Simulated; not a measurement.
# Simulated STM of H2CO on Ru(0001), hcp site

What would an STM show on H2CO on Ru(0001), hcp site at several biases?

Calculated with an electronic-structure code; plane-wave DFT, PBE-D3(BJ), built-in PAW, in the first sound run; inputs show where later runs differ.

This is a report of a sequence of runs, with most program output left out.

## (1) Set-up

The cell holds 31 atoms: 27 Ru, 1 O, 1 C and 2 H. Cell: a = 8.100 Å, b = 8.100 Å, c = 23.577 Å, α = 90.0°, β = 90.0°, γ = 60.0°. Vacuum lies along c.

## (2) Relaxing the slab

The structure is relaxed first, because levels and dipoles at a surface follow the positions of the outer atoms.

input.yaml

```yaml
crystal:
  lattice:
    - [8.1, 0.0, 0.0]
    - [4.05, 7.0148057707, 0.0]
    - [0.0, 0.0, 23.5768]
  atoms:
    - { symbol: Ru, position: [0.0, 0.0, 0.3605239049] }
    - { symbol: Ru, position: [0.0, 0.33333333, 0.3605239049] }
    - { symbol: Ru, position: [0.0, 0.66666667, 0.3605239049] }
    - { symbol: Ru, position: [0.33333333, 0.0, 0.3605239049] }
    - { symbol: Ru, position: [0.33333333, 0.33333333, 0.3605239049] }
    - { symbol: Ru, position: [0.33333333, 0.66666667, 0.3605239049] }
    - { symbol: Ru, position: [0.66666667, 0.0, 0.3605239049] }
    - { symbol: Ru, position: [0.66666667, 0.33333333, 0.3605239049] }
[... 19 atom lines left out ...]
    - { symbol: O, position: [0.1360572385, 0.3945521897, 0.6394760951] }
    - { symbol: C, position: [0.2230243649, 0.2206179369, 0.6394760951] }
    - { symbol: H, position: [0.1495468526, 0.1368593812, 0.6394760951] }
    - { symbol: H, position: [0.3802604329, 0.1368593812, 0.6394760951] }
kpoints:
  mp_grid: { grid: [4, 4, 1] }
hamiltonian:
  xc: pbe
  dispersion: d3bj
scf:
  occupations: { method: fermi_dirac, width: 0.1 }
  convergence: { dr2_threshold: 1.0e-08 }
efield:
  axis: 3
  dipole_correction: true
  ramp_position: 0.97
  ramp_width: 0.06
relax:
  f_tol: 0.015
  max_steps: 90
  constraints: [{ sites: [0, 1, 2, 3, 4, 5, 6, 7, 8] }]
output:
  write_potential: true
  write_density: true
  volumetric_format: npy
```

Started as:

```bash
> dft run input.yaml --threads 4 --pin off --max-ram 12288MiB --backend cpu --events-out ev --progress --plain --runs-dir out
```

Run time: 17 min. Hardware: 4 threads of Arm Neoverse V2, shared host; peak memory 6.8 GiB.

This run has no spin polarisation, although Ru can carry a moment.

The steps of the relaxation:

```csv
step,energy less that of the first step (eV),largest force component (eV/Å)
1,0.0000,2.4509
2,-0.4217,2.5372
3,-0.7931,0.7106
4,-0.9726,0.7365
5,-1.2173,1.3986
6,-1.4797,1.6258
7,-1.5977,0.6374
8,-1.6441,1.0776
9,-1.6758,0.3794
10,-1.6869,0.1233
11,-1.6874,0.0325
12,-1.6875,0.0016
```

The run keeps the 2 symmetry operations that it works with, so distortions that break them were not tested.

The atoms that moved most (Å):

```csv
atom,dx,dy,dz,length
O28,0.000,-0.582,-0.713,0.920
C29,0.000,-0.747,-0.445,0.870
H30,0.024,-0.456,0.099,0.467
H31,-0.024,-0.456,0.099,0.467
Ru21,0.000,0.053,-0.153,0.161
Ru19,-0.019,-0.002,-0.143,0.144
Ru25,0.019,-0.002,-0.143,0.144
Ru27,-0.010,0.006,-0.139,0.139
```

This step gave:

```yaml
energy_at_zero_smearing: -159568.1373 eV
work_function_upper_face: 4.724 eV
work_function_lower_face: 4.998 eV
dipole_along_the_normal: 0.08595 e·Å
step_between_the_vacuum_levels: -0.2737 eV
```

The relaxation took 12 steps and lowered the energy by 1.7 eV; the largest force on the free atoms ends at 0.0016 eV/Å.

The work function of the upper face is 4.72 eV.

## (3) Images and spectra

This step: plane-wave DFT, PBE-D3(BJ), built-in PAW; Tersoff-Hamann images.

In the Tersoff-Hamann model the current follows the density of the states between the Fermi level and the bias, at the tip's place. That density is a faint tail, so the mesh is dense, empty bands are added and converged tightly, and narrow windows give the spectrum.

input.yaml

```yaml
crystal:
  lattice:
    - [8.1, 0.0, 0.0]
    - [4.05, 7.0148057707, 0.0]
    - [0.0, 0.0, 23.5768]
  atoms:
    - { symbol: Ru, position: [-1.7e-09, 0.0, 0.3605239049] }
    - { symbol: Ru, position: [3.3e-09, 0.33333333, 0.3605239049] }
    - { symbol: Ru, position: [-1.7e-09, 0.66666667, 0.3605239049] }
    - { symbol: Ru, position: [0.3333333333, 0.0, 0.3605239049] }
    - { symbol: Ru, position: [0.3333333333, 0.33333333, 0.3605239049] }
    - { symbol: Ru, position: [0.3333333283, 0.66666667, 0.3605239049] }
    - { symbol: Ru, position: [0.6666666683, 0.0, 0.3605239049] }
    - { symbol: Ru, position: [0.6666666683, 0.33333333, 0.3605239049] }
[... 19 atom lines left out ...]
    - { symbol: O, position: [0.1775753878, 0.3115158912, 0.6092527339] }
    - { symbol: C, position: [0.2762946627, 0.1140773412, 0.6206064751] }
    - { symbol: H, position: [0.1850488526, 0.0718802063, 0.6436942606] }
    - { symbol: H, position: [0.4097376077, 0.0718802063, 0.6436942606] }
kpoints:
  mp_grid: { grid: [12, 12, 1] }
hamiltonian:
  xc: pbe
  dispersion: d3bj
scf:
  occupations: { method: fermi_dirac, width: 0.05 }
  convergence: { dr2_threshold: 1.0e-09 }
  n_extra_bands: 55
efield:
  axis: 3
  dipole_correction: true
  ramp_position: 0.97
  ramp_width: 0.06
output:
  band_densities:
    - { e_range: [-0.1, 0] }
    - { e_range: [-0.5, 0] }
    - { e_range: [-1.0, 0] }
    - { e_range: [0, 0.1] }
    - { e_range: [0, 0.5] }
    - { e_range: [0, 1.0] }
    - { e_range: [-2.0, -1.8] }
    - { e_range: [-1.8, -1.6] }
    - { e_range: [-1.6, -1.4] }
    - { e_range: [-1.4, -1.2] }
    - { e_range: [-1.2, -1.0] }
    - { e_range: [-1.0, -0.8] }
    - { e_range: [-0.8, -0.6] }
    - { e_range: [-0.6, -0.4] }
    - { e_range: [-0.4, -0.2] }
    - { e_range: [-0.2, 0.0] }
    - { e_range: [0.0, 0.2] }
    - { e_range: [0.2, 0.4] }
    - { e_range: [0.4, 0.6] }
    - { e_range: [0.6, 0.8] }
    - { e_range: [0.8, 1.0] }
    - { e_range: [1.0, 1.2] }
    - { e_range: [1.2, 1.4] }
    - { e_range: [1.4, 1.6] }
    - { e_range: [1.6, 1.8] }
    - { e_range: [1.8, 2.0] }
  band_residual_tolerance: 0.0001
  dos: { projected: true, e_range: [-5, 4] }
  write_potential: true
  write_density: true
  volumetric_format: npy
basis:
  ecutwfc: "600 eV"
```

Elapsed: 75 min, on 4 threads; peak memory 11 GiB; 4.8 h of CPU time.

This step gave:

* energy at zero smearing: -159568.0362 eV
* work function, upper face: 4.727 eV
* work function, lower face: 4.995 eV
* dipole along the normal: 0.08407 e·Å
* decay constant at -0.1 V: 1.200 Å⁻¹
* decay constant at -0.5 V: 1.235 Å⁻¹
* decay constant at -1 V: 1.260 Å⁻¹
* decay constant at +0.1 V: 1.183 Å⁻¹
* decay constant at +0.5 V: 1.170 Å⁻¹
* decay constant at +1 V: 1.142 Å⁻¹
* step between the vacuum levels: -0.2677 eV

Tip height over the top atom over a1 and a2. Constant current at the density 1.347e-06 e/Å^3, sample bias +0.1 V.

Ten even steps from '_' (2.20 Å) to '@' (2.78 Å):
```
**++++++**##%%%%%%%%%%%%##**++++++**************
****++++++****##########****++++++**************
****++++++++++************++++++++++************
****++++++++++++++++++++++++++++++++++**********
****++++++++++++++++++++++++++++++++++++********
++++++++++++++++++++++++++++++++++++++++++++++++
++++++++++++++++++++++++++++++++++++++++++++++++
==============++++++++++++++++++++++============
==================++++++++++++++++==============
--------------======++++++++++++++======--------
--------::::::----====++++++++++++====----::::::
::::::::::::::::::--====++++++++++====--::::::::
..::::::::......::::--====++++++++====--::::....
......::......__....::--====++++++====--::....__
____........________..::--====++++====--::..____
______......________..::----====++====----::..__
____............______..::--============--::..__
..::::----------::::....::--======++======--::..
----==++++++++++++==----::----====++++====----::
--==++**##########**++==----====++++++++++====--
==++**##%%%%@@@@%%%%##**++======++++++++++++====
++++**##%%@@@@@@@@@@%%##**++++++++++++**++++++++
++++**##%%@@@@@@@@@@@@%%##**++++++++********++++
++++++**##%%@@@@@@@@@@%%##**++++++**************
```
Columns: a1 from 0 to 0.958; rows upwards: a2 from 0 to 0.958.

Tip height over the top atom over a1 and a2. Constant current at the density 3.874e-08 e/Å^3, sample bias +0.1 V.

Values in Å, 12 rows by 16 columns, each cell a mean:
```
4.06 4.05 4.06 4.08 4.11 4.12 4.13 4.11 4.09 4.07 4.05 4.06 4.07 4.08 4.08 4.08
4.07 4.06 4.05 4.05 4.07 4.08 4.09 4.09 4.08 4.06 4.05 4.05 4.06 4.07 4.08 4.08
4.05 4.04 4.04 4.03 4.04 4.05 4.06 4.06 4.06 4.05 4.04 4.03 4.04 4.04 4.05 4.05
4.01 4.01 4.00 4.00 4.01 4.02 4.04 4.04 4.04 4.04 4.03 4.02 4.01 4.00 4.01 4.01
3.95 3.94 3.95 3.95 3.97 3.99 4.01 4.03 4.04 4.04 4.02 4.00 3.98 3.96 3.95 3.95
3.87 3.87 3.87 3.88 3.90 3.92 3.96 3.99 4.02 4.03 4.02 4.00 3.96 3.93 3.90 3.88
3.80 3.80 3.80 3.80 3.82 3.85 3.90 3.94 3.99 4.01 4.01 4.00 3.96 3.92 3.86 3.83
3.79 3.77 3.77 3.77 3.78 3.80 3.84 3.89 3.94 3.98 4.00 3.99 3.97 3.93 3.87 3.83
3.85 3.84 3.85 3.85 3.85 3.85 3.85 3.88 3.92 3.96 3.99 4.00 3.99 3.96 3.91 3.88
3.94 3.95 3.98 3.99 4.00 3.98 3.96 3.94 3.94 3.96 3.99 4.01 4.01 4.00 3.97 3.95
4.00 4.02 4.05 4.08 4.10 4.10 4.07 4.04 4.01 4.00 4.01 4.03 4.04 4.04 4.02 4.01
4.04 4.04 4.07 4.10 4.13 4.14 4.13 4.11 4.07 4.05 4.04 4.05 4.06 4.07 4.06 4.05
```
Columns: a1 from 0 to 0.958; rows upwards: a2 from 0 to 0.958.

Tip height over the top atom over a1 and a2. Constant current at the density 1.555e-07 e/Å^3, sample bias +0.5 V.

Values in Å, 12 rows by 16 columns, each cell a mean:
```
4.01 4.03 4.06 4.09 4.11 4.12 4.13 4.12 4.10 4.07 4.04 4.02 4.00 3.99 3.99 3.99
3.99 4.00 4.02 4.04 4.05 4.07 4.07 4.07 4.06 4.05 4.03 4.01 4.00 3.99 3.98 3.98
3.97 3.97 3.98 3.99 4.01 4.02 4.03 4.03 4.02 4.02 4.01 4.00 3.98 3.97 3.97 3.96
3.94 3.94 3.95 3.96 3.97 3.98 3.99 4.00 4.00 3.99 3.99 3.98 3.96 3.95 3.95 3.94
3.91 3.91 3.92 3.93 3.94 3.95 3.97 3.97 3.98 3.98 3.97 3.96 3.95 3.94 3.92 3.92
3.90 3.90 3.90 3.90 3.91 3.92 3.94 3.95 3.96 3.96 3.96 3.95 3.94 3.93 3.91 3.90
3.90 3.90 3.90 3.90 3.91 3.91 3.92 3.93 3.94 3.95 3.95 3.95 3.94 3.93 3.91 3.91
3.94 3.94 3.95 3.94 3.94 3.94 3.94 3.94 3.94 3.94 3.95 3.95 3.94 3.94 3.94 3.94
3.99 4.01 4.02 4.02 4.02 4.01 3.99 3.98 3.96 3.95 3.95 3.95 3.95 3.95 3.96 3.97
4.04 4.07 4.09 4.10 4.11 4.10 4.08 4.05 4.01 3.99 3.97 3.96 3.96 3.97 3.98 4.00
4.05 4.08 4.12 4.15 4.16 4.16 4.14 4.11 4.07 4.04 4.00 3.98 3.97 3.97 3.99 4.01
4.03 4.06 4.11 4.14 4.16 4.16 4.16 4.14 4.10 4.07 4.03 4.00 3.99 3.98 3.99 4.00
```
Columns: a1 from 0 to 0.958; rows upwards: a2 from 0 to 0.958.

Tip height over the top atom over a1 and a2. Constant current at the density 3.067e-08 e/Å^3, sample bias -0.1 V.

Ten even steps from '0' (3.75 Å) to '9' (4.21 Å):
```
667778889988877766777777
666667778887776666666666
666666667777666666666666
555555555666555555555666
555544455555555444555555
444444444444444444444444
443333344444444443333344
333333333444444433333333
222222233444444443322222
111111223344444443322111
000001122334444443322110
000000012234455544322100
000000001234455554432100
000000001233455555433210
000000001223445555443221
211111112233455555554332
333333333334455566555443
445555555444555666665554
566667766665556666666655
667788888776666666666666
777889999887776667777666
778899999998877777777777
777889999998877777777777
777788999998877777777777
```
Columns: a1 from 0 to 0.958; rows upwards: a2 from 0 to 0.958.

Density over a1 and a2. Constant height 4 Å over the top atom, sample bias +0.1 V.

Ten even steps from '0' (2.25 × 1e-8 e/Å³) to '9' (5.60 × 1e-8 e/Å³):
```
666677899998776666677776
666667788888776666677777
666666677777766666667777
666666667777766666666777
666655666666666655666666
665555556666666555555666
555555555566665555555555
444444455556665555444444
333334444555555554444333
333333334455555554433333
222222233445555554433222
111111122344555554432211
000000111233455554332111
000000001123444544432110
000000000112344444432110
000000000112234444432211
100000000112234444443221
111222221112233444443322
223333333322333445544333
334455555443334455555443
445567777655444455555544
555678898876555555666555
556678999987665556666665
666678999998766666677766
```
Columns: a1 from 0 to 0.958; rows upwards: a2 from 0 to 0.958.

Table of local density of states 4 A over the top atom by energy, zero at the Fermi level; values in e/(Å³ eV):

```csv
energy (eV),mean over the cell,over O (atom 28),over C (atom 29),over H (atom 30),over Ru (atom 19)
-1.90,6.4e-8,7.3e-8,2.2e-7,2.4e-7,5.5e-8
-1.70,6.2e-8,6.5e-8,2.2e-7,2.5e-7,5.1e-8
-1.50,7.7e-8,7.8e-8,2.8e-7,3.2e-7,6.1e-8
-1.30,9.6e-8,1.0e-7,3.5e-7,4.0e-7,6.9e-8
-1.10,7.1e-8,7.3e-8,2.3e-7,2.6e-7,5.8e-8
-0.90,1.5e-7,8.6e-8,2.5e-7,3.0e-7,1.4e-7
-0.70,1.5e-7,9.9e-8,3.1e-7,3.7e-7,1.5e-7
-0.50,2.3e-7,1.2e-7,5.1e-7,6.8e-7,2.6e-7
-0.30,2.4e-7,2.1e-7,6.5e-7,7.7e-7,2.4e-7
-0.10,2.4e-7,1.8e-7,4.1e-7,4.7e-7,2.7e-7
-0.05,3.1e-7,1.8e-7,3.5e-7,4.4e-7,3.7e-7
0.05,3.9e-7,2.3e-7,3.3e-7,4.3e-7,4.3e-7
0.10,3.8e-7,2.5e-7,3.8e-7,4.6e-7,4.1e-7
0.30,2.8e-7,2.9e-7,3.7e-7,3.9e-7,2.8e-7
0.50,2.4e-7,2.0e-7,3.5e-7,4.3e-7,2.7e-7
0.70,2.6e-7,1.7e-7,4.1e-7,5.4e-7,2.9e-7
0.90,3.6e-7,4.8e-7,7.3e-7,7.3e-7,3.4e-7
1.10,4.1e-7,3.5e-7,5.3e-7,5.9e-7,4.6e-7
1.30,4.1e-7,6.5e-7,7.0e-7,5.3e-7,4.2e-7
1.50,8.2e-7,9.6e-7,1.3e-6,1.2e-6,8.5e-7
1.70,8.7e-7,1.1e-6,1.0e-6,9.5e-7,8.2e-7
1.90,2.0e-6,2.1e-6,2.2e-6,2.1e-6,2.0e-6
```

States from -0.1 to 0 eV. Table of planar mean of the window's density by height over the top atom:

```csv
height over the top atom (Å),planar mean of the window's density (e/Å³)
1.50,1.3e-5
1.75,7.0e-6
2.00,3.8e-6
2.25,2.1e-6
2.50,1.1e-6
2.75,6.2e-7
3.00,3.4e-7
3.25,1.9e-7
3.50,1.0e-7
3.75,5.6e-8
4.00,3.1e-8
4.25,1.7e-8
4.50,9.3e-9
4.75,5.1e-9
5.00,2.8e-9
5.25,1.5e-9
5.50,8.5e-10
5.75,4.6e-10
6.00,2.5e-10
6.25,1.3e-10
6.50,6.9e-11
6.75,3.5e-11
```

Projected DOS per atom over height of the atomic layer and energy from the Fermi level. Layers: Ru9 Ru9 Ru9 CO H2 from below.

Ten even steps from '_' (0.01 states/eV) to '@' (2.41 states/eV), each cell a mean:
```
__________
____..____
......____
____..____
......____
----==____
++##++____
****++____
##**##____
==----____
--::--..__
##--##____
**--**..__
**--++..__
@@++%%..__
@@**%%..__
++++++..__
--------__
==++==..__
**##**..__
::::::____
--**--____
```
Columns: height of the atomic layer (Å) from 8.5 to 15.2 (not evenly spaced); rows upwards: energy from the Fermi level (eV) from -4.97 to 3.92.

Band density in the ca plane at fractional y = 0.312, with atoms of Ru and O within 0.2 Å of it.

Ten steps, logarithmic in the rise over the least value, from '0' (0.00 × 1e-2 Å⁻³) to '9' (4.36 × 1e-2 Å⁻³), each cell a mean:
```
23567898622344457877532100000000000000000000
23456765345666456765532100000000000000000000
12344443357776434444432100000000000000000000
12334443357776423444432100000000000000000000
23445664335665335655432110000000000000000000
23467886533443357876543210000000000000000000
23578999731222489987643210000000000000000000
23578998632332478987643210000000000000000000
23456875434554346865542110000000000000000000
22344553346765324554432110000000000000000000
12334432357776423444432100000000000000000000
12345553356776445555432100000000000000000000
23456776434565457766532100000000000000000000
23578899732333467887532000000000000000000000
24578999732322479987531000000000000000000000
24567897434443367985332210000000000000000000
23555664346665335763566642000000000000000000
23455443356787434542799952100000000000000000
23455443356776424553698852000000000000000000
23566775335654346874455531000000000000000000
24577897533432478986321110000000000000000000
24578999731222479987531000000000000000000000
```
Columns run along c (16.0 Å, from fractional 0.28 to 0.95 of the cell), rows up along a (8.1 Å). Atoms in or near the plane, at fractional coordinates: Ru at (0.36, 0.00), Ru at (0.36, 0.33), Ru at (0.36, 0.67), Ru at (0.54, 0.00), Ru at (0.54, 0.33), Ru at (0.54, 0.67), O at (0.61, 0.18).

Band density in the ca plane at fractional y = 0.312, with atoms of Ru and O within 0.2 Å of it.

Ten steps, logarithmic in the rise over the least value, from '0' (0.00 Å⁻³) to '9' (0.21 Å⁻³), each cell a mean:
```
00124578998523443468987531000000000000000000
00123456875335665457765431000000000000000000
00112345553356765445544321000000000000000000
00112344543346764334544321100000000000000000
00112345664335653346764321100000000000000000
00123467886423442468976432100000000000000000
00123578998522322589987532100000000000000000
00123578998522332589987532100000000000000000
00123456875324543357875431100000000000000000
00112345654345764335654321100000000000000000
00112344543356765434444321100000000000000000
00123345654346765445554421000000000000000000
00123467886434554467876431000000000000000000
00124678998522333478987531000000000000000000
00134689998622322589987421000000000000000000
01134678986423432478985332210000000000000000
01134566764335653346763666631000000000000000
01124455543345764234544899852000000000000000
01124555553345764235543789842000000000000000
01134567775334543357873455431000000000000000
01134678997422332589985421110000000000000000
00134689999622322589987531000000000000000000
```
Columns run along c (16.0 Å, from fractional 0.23 to 0.91 of the cell), rows up along a (8.1 Å). Atoms in or near the plane, at fractional coordinates: Ru at (0.36, 0.00), Ru at (0.36, 0.33), Ru at (0.36, 0.67), Ru at (0.54, 0.00), Ru at (0.54, 0.33), Ru at (0.54, 0.67), O at (0.61, 0.18).

[end of part 1 of 2]

[Logs are printed without paths, hosts, clocks, repeated set-up lines and the standing remarks that a program may print on its own settings, such as how far it seeks lower states.]

[Hosts, paths, dates, database ids (printed as entryN), source tags and the programs' standing remarks are cut or masked in the printed files.]
